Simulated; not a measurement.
**The germanene monolayer between two gates**

Aim: charge, voltage and capacitance of the germanene monolayer in a field-effect set-up.

Program: an electronic-structure code. Level of theory: plane-wave DFT, PBE-D3(BJ), built-in PAW. Results are calculated unless marked as measured.

## Step 1: The structure

The cell holds 2 atoms: 2 Ge. Cell: a = 4.060 Å, b = 4.060 Å, c = 32.390 Å, α = 90.0°, β = 90.0°, γ = 120.0°. Vacuum lies along c.

As a file:

```cif
data_structure
_symmetry_space_group_name_H-M 'P 1'
_symmetry_Int_Tables_number 1
_cell_length_a 4.0600
_cell_length_b 4.0600
_cell_length_c 32.3900
_cell_angle_alpha 90.000
_cell_angle_beta 90.000
_cell_angle_gamma 120.000
_cell_volume 462.37
loop_
_atom_site_label
_atom_site_type_symbol
_atom_site_fract_x
_atom_site_fract_y
_atom_site_fract_z
_atom_site_occupancy
Ge1 Ge 0.66667 0.33333 0.48935 1
Ge2 Ge 0.33333 0.66667 0.51065 1
```

## Step 2: Relaxation

The starting cell is a guess, so the in-plane lattice and the atoms are relaxed first, with the slab cut off from its images along the normal.

input.yaml

```yaml
crystal:
  lattice:
    - [4.06, 0.0, 0.0]
    - [-2.03, 3.5160631394, 0.0]
    - [0.0, 0.0, 32.3899999992]
  atoms:
    - { symbol: Ge, position: [0.6666666667, 0.3333333333, 0.4893485644] }
    - { symbol: Ge, position: [0.3333333333, 0.6666666667, 0.5106514356] }
  periodic: [true, true, false]
kpoints:
  mp_grid: { grid: [12, 12, 1] }
hamiltonian:
  xc: pbe
  dispersion: d3bj
scf:
  occupations: { method: fermi_dirac, width: 0.05 }
  convergence: { dr2_threshold: 1.0e-09 }
relax:
  f_tol: 0.004
  max_steps: 90
  cell: {}
output:
  write_potential: true
  write_density: true
  volumetric_format: npy
```

Launch:

```
$ dft run input.yaml --threads 4 --pin off --max-ram 16384MiB --backend cpu --events-out ev --progress --plain --runs-dir out
```

Numbers of over 12 decimals in the logs are rounded to 6 here.

What it wrote:

```text
Warning: relax.cell: scf.convergence.dr2_threshold = 1e-9 eV is looser than the 1.75014723173e-10 eV advised for a relaxation that steers and ends on the stress (1e-10 eV for each atom of the cell: 2, times the square of relax.cell.stress_2d_tol = 0.05 N/m over 10.7 Å (the atoms' height at the walk's start and 5 Å past either face), 4.677e-2 GPa, over a crystal's default 0.05). What an SCF threshold leaves in a stress goes as its square root, and in the free energy as the threshold itself, and one threshold admits the most on a small cell: [figures from the program's tests cut] Set scf.convergence.dr2_threshold to 1.75014723173e-10 eV or tighter. [rest of the remark cut]
Engine: dft, aarch64-unknown-linux-gnu
Pseudopotentials: kind: paw
Pseudopotential: Ge, paw, valence charge 14, recommended cutoff 420 eV (normal), Ge.paw
Functional definition: PBE
  parameter kappa = 0.804
  parameter beta = 0.066725
  exchange = pbe_x(kappa = kappa, mu = beta*pi^2/3)
  correlation = pbe_c(beta = beta)
Crystal: 2 atoms, lattice volume = 462.374 Å³
Basis set: ecut = 420 eV, 9025 PW (Γ), exchange–correlation on 60×60×450 points (8 copies of the dense FFT grid, shifted against one another)
Bands: 18, of which v1, the nominal top of the filled ones, is band 14 counted from 1 (13 counted from 0)
Symmetry: 12 space group operations
Space group: P-3m1 (ITA 164), of the structure as read, at distance tolerance 7.7e-5 Å
k-points: 19 of 144
Non-local potential: Ge, projectors of the file, l = 0: 2, l = 1: 2, l = 2: 3, l = 3: 1
PAW form: soft (Blöchl's): semilocal exchange-correlation on the pseudo side does not see the compensation charge
PAW one-centre angular grid: Ge, 590 points (default); XC on 64 Gauss nodes
Initial density: superposition of atomic densities (neutral atoms: chi_scale 0, normalization atom), corrected by the library's trained network
Initial wavefunctions: pseudopotential atomic-orbital guess
Functional: x = pbe(κ = 0.804, μ = 0.219515), c = pbe(β = 0.066725)
SCF iter   1: F=—  HF=-8589.314111 eV  |F-HF|=—  |Δ(HF+E_count)|=         —  Δρ=7.25e-4  dr2=3.59e-3  ethr=1.77e-3  ⟨swp⟩=8.6  Hψ=2050  notcnv=0
preconditioner: auto → LDOS  [metal: Δε(μ)=0.467 eV  Ē_g=8.392 eV  σ=0.050 eV  W_gap=0.50  n_scr=16 (ndim 8)  ℏωp=4.9 eV  f_vac=0.844  D(μ)=0.28/eV (n_scr^D=2)  β→1.0]
SCF iter   2: F=—  HF=-8589.312674 eV  |F-HF|=—  |Δ(HF+E_count)|=   1.44e-3  Δρ=3.76e-4  dr2=4.98e-4  ethr=1.28e-5  ⟨swp⟩=3.1  Hψ=957  notcnv=0
SCF iter   3: F=—  HF=-8589.312507 eV  |F-HF|=—  |Δ(HF+E_count)|=   1.67e-4  Δρ=9.80e-5  dr2=4.95e-5  ethr=1.78e-6  ⟨swp⟩=2.6  Hψ=668  notcnv=0
SCF iter   4: F=—  HF=-8589.312499 eV  |F-HF|=—  |Δ(HF+E_count)|=   8.20e-6  Δρ=2.57e-5  dr2=2.51e-6  ethr=1.77e-7  ⟨swp⟩=3.0  Hψ=687  notcnv=0
SCF iter   5: F=—  HF=-8589.312492 eV  |F-HF|=—  |Δ(HF+E_count)|=   6.89e-6  Δρ=5.03e-6  dr2=9.58e-8  ethr=8.95e-9  ⟨swp⟩=3.6  Hψ=870  notcnv=0
SCF iter   6: F=—  HF=-8589.312492 eV  |F-HF|=—  |Δ(HF+E_count)|=   1.76e-7  Δρ=1.64e-6  dr2=9.84e-9  ethr=3.42e-10  ⟨swp⟩=2.7  Hψ=634  notcnv=0
SCF iter   7: F=-8589.312492 eV  HF=-8589.312492 eV  |F-HF|=2.07e-9  |Δ(HF+E_count)|=   2.12e-8  Δρ=1.99e-7  dr2=1.87e-10  ethr=3.57e-12  ⟨swp⟩=8.9  Hψ=2666  notcnv=0
SCF 1 converged in 7 iterations: F = -8589.312492 eV  dr2 = 1.87e-10
  greatest PAW one-centre occupation: 0.998 electrons in one spin orbital (limit 2), on the Ge atom at site 1 (counted from 0), in its partial waves of l = 2
relax step   1: F+E_penalty+E_count = -8589.31249203 eV  Δ(F+E_penalty+E_count) = +0.000e0 eV  max|allowed force component| = 6.594e-2 eV/Å  Δτ_max = 0.0000 Å  P = -0.649 N/m  Ω = 462.374 Å³  fix = [c, alpha, beta]  reactions: c -0.000 N/m  (7 SCF iters, accepted)
Crystal: 2 atoms, lattice volume = 457.871 Å³
Basis set: ecut = 420 eV, 8989 PW (Γ), exchange–correlation on 60×60×450 points (8 copies of the dense FFT grid, shifted against one another)
Initial density: handed on by an earlier stage of this run
Initial wavefunctions: those handed on with the density
iter 1 solved again at ethr=9.02e-7 eV; its pass at ethr=3.10e-3 eV (dr2=2.53e-4 eV) is discarded
SCF iter   1: F=—  HF=-8589.316931 eV  |F-HF|=—  |Δ(HF+E_count)|=         —  Δρ=1.73e-4  dr2=2.67e-4  ethr=9.02e-7  ⟨swp⟩=3.2  Hψ=2185  notcnv=0
preconditioner: auto → LDOS  [metal: Δε(μ)=0.455 eV  Ē_g=8.455 eV  σ=0.050 eV  W_gap=0.50  n_scr=16 (ndim 8)  ℏωp=4.9 eV  f_vac=0.840  D(μ)=0.28/eV (n_scr^D=2)  β→1.0]
SCF iter   2: F=—  HF=-8589.316872 eV  |F-HF|=—  |Δ(HF+E_count)|=   5.83e-5  Δρ=9.16e-5  dr2=6.59e-5  ethr=9.02e-7  ⟨swp⟩=2.9  Hψ=676  notcnv=0
SCF iter   3: F=—  HF=-8589.316881 eV  |F-HF|=—  |Δ(HF+E_count)|=   8.92e-6  Δρ=1.50e-5  dr2=1.12e-6  ethr=2.35e-7  ⟨swp⟩=2.9  Hψ=651  notcnv=0
SCF iter   4: F=—  HF=-8589.316874 eV  |F-HF|=—  |Δ(HF+E_count)|=   7.57e-6  Δρ=3.65e-6  dr2=4.11e-8  ethr=4.01e-9  ⟨swp⟩=3.1  Hψ=724  notcnv=0
SCF iter   5: F=—  HF=-8589.316874 eV  |F-HF|=—  |Δ(HF+E_count)|=   1.78e-8  Δρ=1.11e-6  dr2=3.39e-9  ethr=1.47e-10  ⟨swp⟩=3.1  Hψ=779  notcnv=0
SCF iter   6: F=-8589.316874 eV  HF=-8589.316874 eV  |F-HF|=1.36e-9  |Δ(HF+E_count)|=   1.30e-8  Δρ=2.21e-7  dr2=1.33e-10  ethr=3.57e-12  ⟨swp⟩=9.7  Hψ=2136  notcnv=0
SCF 2 converged in 6 iterations: F = -8589.316874 eV  dr2 = 1.33e-10
relax step   2: F+E_penalty+E_count = -8589.31687377 eV  Δ(F+E_penalty+E_count) = -4.382e-3 eV  max|allowed force component| = 4.118e-2 eV/Å  Δτ_max = 0.0003 Å  P = -0.334 N/m  Ω = 457.871 Å³  energy of the carried Pulay correction = +7.100e-5 eV  fix = [c, alpha, beta]  reactions: c -0.000 N/m  (6 SCF iters, accepted)
Crystal: 2 atoms, lattice volume = 453.425 Å³
Basis set: ecut = 420 eV, 8905 PW (Γ), exchange–correlation on 60×60×450 points (8 copies of the dense FFT grid, shifted against one another)
iter 1 solved again at ethr=7.84e-7 eV; its pass at ethr=3.10e-3 eV (dr2=2.19e-4 eV) is discarded
SCF iter   1: F=—  HF=-8589.318444 eV  |F-HF|=—  |Δ(HF+E_count)|=         —  Δρ=1.90e-4  dr2=2.31e-4  ethr=7.84e-7  ⟨swp⟩=3.2  Hψ=2205  notcnv=0
preconditioner: auto → LDOS  [metal: Δε(μ)=0.455 eV  Ē_g=8.509 eV  σ=0.050 eV  W_gap=0.50  n_scr=16 (ndim 8)  ℏωp=4.9 eV  f_vac=0.840  D(μ)=0.28/eV (n_scr^D=2)  β→1.0]
SCF iter   2: F=—  HF=-8589.318417 eV  |F-HF|=—  |Δ(HF+E_count)|=   2.76e-5  Δρ=8.71e-5  dr2=5.57e-5  ethr=7.84e-7  ⟨swp⟩=2.3  Hψ=624  notcnv=0
SCF iter   3: F=—  HF=-8589.318424 eV  |F-HF|=—  |Δ(HF+E_count)|=   7.62e-6  Δρ=1.60e-5  dr2=1.26e-6  ethr=1.99e-7  ⟨swp⟩=3.1  Hψ=677  notcnv=0
SCF iter   4: F=—  HF=-8589.318417 eV  |F-HF|=—  |Δ(HF+E_count)|=   7.32e-6  Δρ=3.46e-6  dr2=3.61e-8  ethr=4.49e-9  ⟨swp⟩=3.0  Hψ=710  notcnv=0
SCF iter   5: F=—  HF=-8589.318417 eV  |F-HF|=—  |Δ(HF+E_count)|=   3.74e-8  Δρ=1.00e-6  dr2=2.69e-9  ethr=1.29e-10  ⟨swp⟩=3.3  Hψ=780  notcnv=0
SCF iter   6: F=-8589.318417 eV  HF=-8589.318417 eV  |F-HF|=1.24e-9  |Δ(HF+E_count)|=   9.18e-9  Δρ=2.01e-7  dr2=1.08e-10  ethr=3.57e-12  ⟨swp⟩=9.7  Hψ=2099  notcnv=0
SCF 3 converged in 6 iterations: F = -8589.318417 eV  dr2 = 1.08e-10
relax step   3: F+E_penalty+E_count = -8589.31841707 eV  Δ(F+E_penalty+E_count) = -1.543e-3 eV  max|allowed force component| = 1.122e-2 eV/Å  Δτ_max = 0.0036 Å  P = +0.020 N/m  Ω = 453.425 Å³  energy of the carried Pulay correction = +1.418e-4 eV  fix = [c, alpha, beta]  reactions: c +0.000 N/m  (6 SCF iters, accepted)
[...]
relax step   4: F+E_penalty+E_count = -8589.31843272 eV  Δ(F+E_penalty+E_count) = -1.564e-5 eV  max|allowed force component| = 1.909e-3 eV/Å  Δτ_max = 0.0016 Å  P = +0.001 N/m  Ω = 453.543 Å³  energy of the carried Pulay correction = +1.399e-4 eV  fix = [c, alpha, beta]  reactions: c +0.000 N/m  (5 SCF iters, accepted)
Basis set: ecut = 420 eV, 8905 PW (Γ), exchange–correlation on 54×54×450 points (8 copies of the dense FFT grid, shifted against one another)
Initial wavefunctions: pseudopotential atomic-orbital guess (no wavefunctions were taken with the density)
iter 1 solved again at ethr=1.97e-7 eV; its pass at ethr=3.10e-3 eV (dr2=5.52e-5 eV) is discarded
SCF iter   1: F=—  HF=-8589.318342 eV  |F-HF|=—  |Δ(HF+E_count)|=         —  Δρ=4.08e-6  dr2=2.10e-8  ethr=1.97e-7  ⟨swp⟩=4.9  Hψ=3307  notcnv=0
eigensolver tolerance schedule: the retry pair's looser diagonalisation over-reported the residual by 2627.89 of it (diagonalisation noise at 0.20 of the residual, at the tolerance the schedule requests for it); recorded, not acted on — ethr = c·dr2/N_el stays at c = 1.0e-1
SCF iter   2: F=—  HF=-8589.318294 eV  |F-HF|=—  |Δ(HF+E_count)|=   4.86e-5  Δρ=2.06e-6  dr2=1.13e-8  ethr=7.50e-11  ⟨swp⟩=3.9  Hψ=944  notcnv=0
SCF iter   3: F=—  HF=-8589.318294 eV  |F-HF|=—  |Δ(HF+E_count)|=   1.08e-8  Δρ=8.59e-7  dr2=2.20e-9  ethr=4.02e-11  ⟨swp⟩=2.1  Hψ=613  notcnv=0
SCF iter   4: F=-8589.318294 eV  HF=-8589.318294 eV  |F-HF|=5.29e-10  |Δ(HF+E_count)|=   3.18e-9  Δρ=1.75e-7  dr2=1.09e-10  ethr=3.57e-12  ⟨swp⟩=15.7  Hψ=2674  notcnv=0
SCF 5 converged in 4 iterations: F = -8589.318294 eV  dr2 = 1.09e-10
relax step   5: F+E_penalty+E_count = -8589.31829381 eV  Δ(F+E_penalty+E_count) = +1.389e-4 eV  max|allowed force component| = 1.888e-3 eV/Å  Δτ_max = 0.0000 Å  P = +0.001 N/m  Ω = 453.543 Å³  fix = [c, alpha, beta]  reactions: c +0.000 N/m  stress off target by 9.76e-4 N/m on what of the cell is left free  SCF on the basis re-selected at this cell (its energy is not comparable with the rows above)  (4 SCF iters)
basis re-selected at this cell: Δ(F+E_penalty+E_count) = +1.389e-4 eV, ΔP = +0.000 N/m vs the last step (what re-selecting the basis moved, of the pressure what is left beyond the Pulay correction that the steps carried, after the strain that the cell walked since its last selection, with what the two solves' SCF thresholds leave and, on support functions, any second-order correction that the steps lacked; it is no measure of the basis error at this ecutwfc). The dense FFT grid was sized anew with the basis: this SCF ran on 27×27×225 points, the steps before it on 30×30×225, so part of this shift can come from that change (see relax.cell in the input reference). [rest of the remark cut]
SCF converged after 4 iterations
Free energy (F): -8589.318294 eV
Harris-Foulkes:  -8589.318294 eV  (|F-HF|=5.29e-10)
Internal energy: -8589.316358 eV  (E = F + TS)
E sigma→0 (E₀):  -8589.317326 eV
Entropy (-TS):   -0.001936 eV (-0.968 meV/atom)
Fermi energy:    -4.465086 eV
--- Per-component energies (eV) ---
  E_band       = -651.409720
  E_kinetic    = 220.272982
  E_local      = -42444.020175  (includes V_loc(G=0)·N_el)
  E_nonlocal   = 834.370912
  E_hartree    = 20742.746414
  E_xc         = -149.595334
  E_vxc        = -126.906380  (∫ρ·V_xc dr)
  E_paw        = -4036.834875  (= ΣΔE_a)
  E_vpaw       = -620.620475  (= ΣTr[D̂ρ^β])
  E_aug_tail   = 0.000632  (compensation charges beyond the density's cutoff)
  E_ewald      = 16244.051581
  E_disp       = -0.308496  (pairwise vdW)
  E_smearing   = -0.001936  (= −TS)
  E_closure    = 0.000000  (closes the sum)
  Σ components = -8589.318294   (vs F -8589.318294, Δ=0.00e0)
--- Forces (eV/Å), atoms counted from 1 ---
  atom   1  Ge     0.00000000     0.00000000     0.00188761
  atom   2  Ge     0.00000000     0.00000000    -0.00188761
  max |Σ_I F_I| component: 0.00e0 eV/Å
--- 2D stress c σ (N/m, compression-positive) ---
        0.000976       0.000000      -0.000000
       -0.000000       0.000976      -0.000000
       -0.000000      -0.000000       0.000000
  P = ½ c Tr σ = 0.0010 N/m
--- Band table (eV; the first three rows and the last of 19) ---
  k-point 0: bands = [... 10 lower, -15.7746, -7.9977, -4.9004, -4.9004, -3.8621, -2.1636, -0.5528, -0.5528]
  k-point 1: bands = [... 10 lower, -15.6978, -8.0479, -5.7683, -5.0612, -3.0010, -2.1267, -0.6500, -0.2603]
  k-point 2: bands = [... 10 lower, -15.4694, -8.4300, -6.5493, -5.4306, -2.4179, -2.0573, -0.3752, 0.0923]
  k-point 18: bands = [... 10 lower, -12.7017, -12.7017, -8.2089, -4.4651, -4.4651, -0.0545, 1.8735, 1.8735]
  the weakly bound empty levels are not read free of the cell's end (no_gap_told)
--- Relaxed structure (4 steps of the walk, 4 accepted, 1 SCFs on fresh bases) ---
  F+E_penalty+E_count = -8589.31829381 eV   max|allowed force component| = 1.888e-3 eV/Å   (the final SCF, on the basis selected at the relaxed cell)
  cell:  # Å, volume = 453.5430 Å³
    - [4.021041, 0, 0]
    - [-2.010520, 3.482323, 0]
    - [0, 0, 32.3899999992]
  atoms:
    - { symbol: Ge, position: [0.666667, 0.333333, 0.489417] }
    - { symbol: Ge, position: [0.333333, 0.666667, 0.510583] }
```

Wall time 12 s (4 threads of Arm Neoverse V1, shared host); peak memory 0.75 GiB.

The steps of the relaxation:

```
step  energy less that of the first step (eV)  largest force component (eV/Å)  volume (Å³)
   1                                   0.0000                          0.0659       462.37
   2                                  -0.0044                          0.0412       457.87
   3                                  -0.0059                          0.0112       453.42
   4                                  -0.0059                          0.0019       453.54
  5*                                  -0.0058                          0.0019       453.54
```

Relaxation steps marked * repeat the geometry before them on a plane-wave basis chosen anew for their cell, so energy and pressure can jump there.

The run keeps the 12 symmetry operations that it works with, so distortions that break them were not tested.

```
cell as run  before  after  change
      a (Å)   4.060  4.021  -1.0 %
      b (Å)   4.060  4.021  -1.0 %
```

The relaxed structure:

```
Ge
1.0
     4.02104    0.00000    0.00000
    -2.01052    3.48232    0.00000
     0.00000    0.00000   32.39000
Ge
2
Direct
  0.66667 0.33333 0.48942
  0.33333 0.66667 0.51058
```

Numbers from this step:

| Property | Result |
| --- | --- |
| energy at zero smearing | -8589.3173 eV |

The lattice constant a goes from 4.060 to 4.021 Å.

(Part 1 of 4 ends here.)

[Logs are printed without paths, hosts, clocks, repeated set-up lines and the standing remarks that a program may print on its own settings, such as how far it seeks lower states.]

[Hosts, paths, dates, database ids (printed as entryN), source tags and the programs' standing remarks are cut or masked in the printed files.]

[Maps of the electrostatic potential energy from the program leave out the sawtooth potential of an applied field or a dipole correction, so their vacuum need not be flat; planar profiles and work functions include it.]
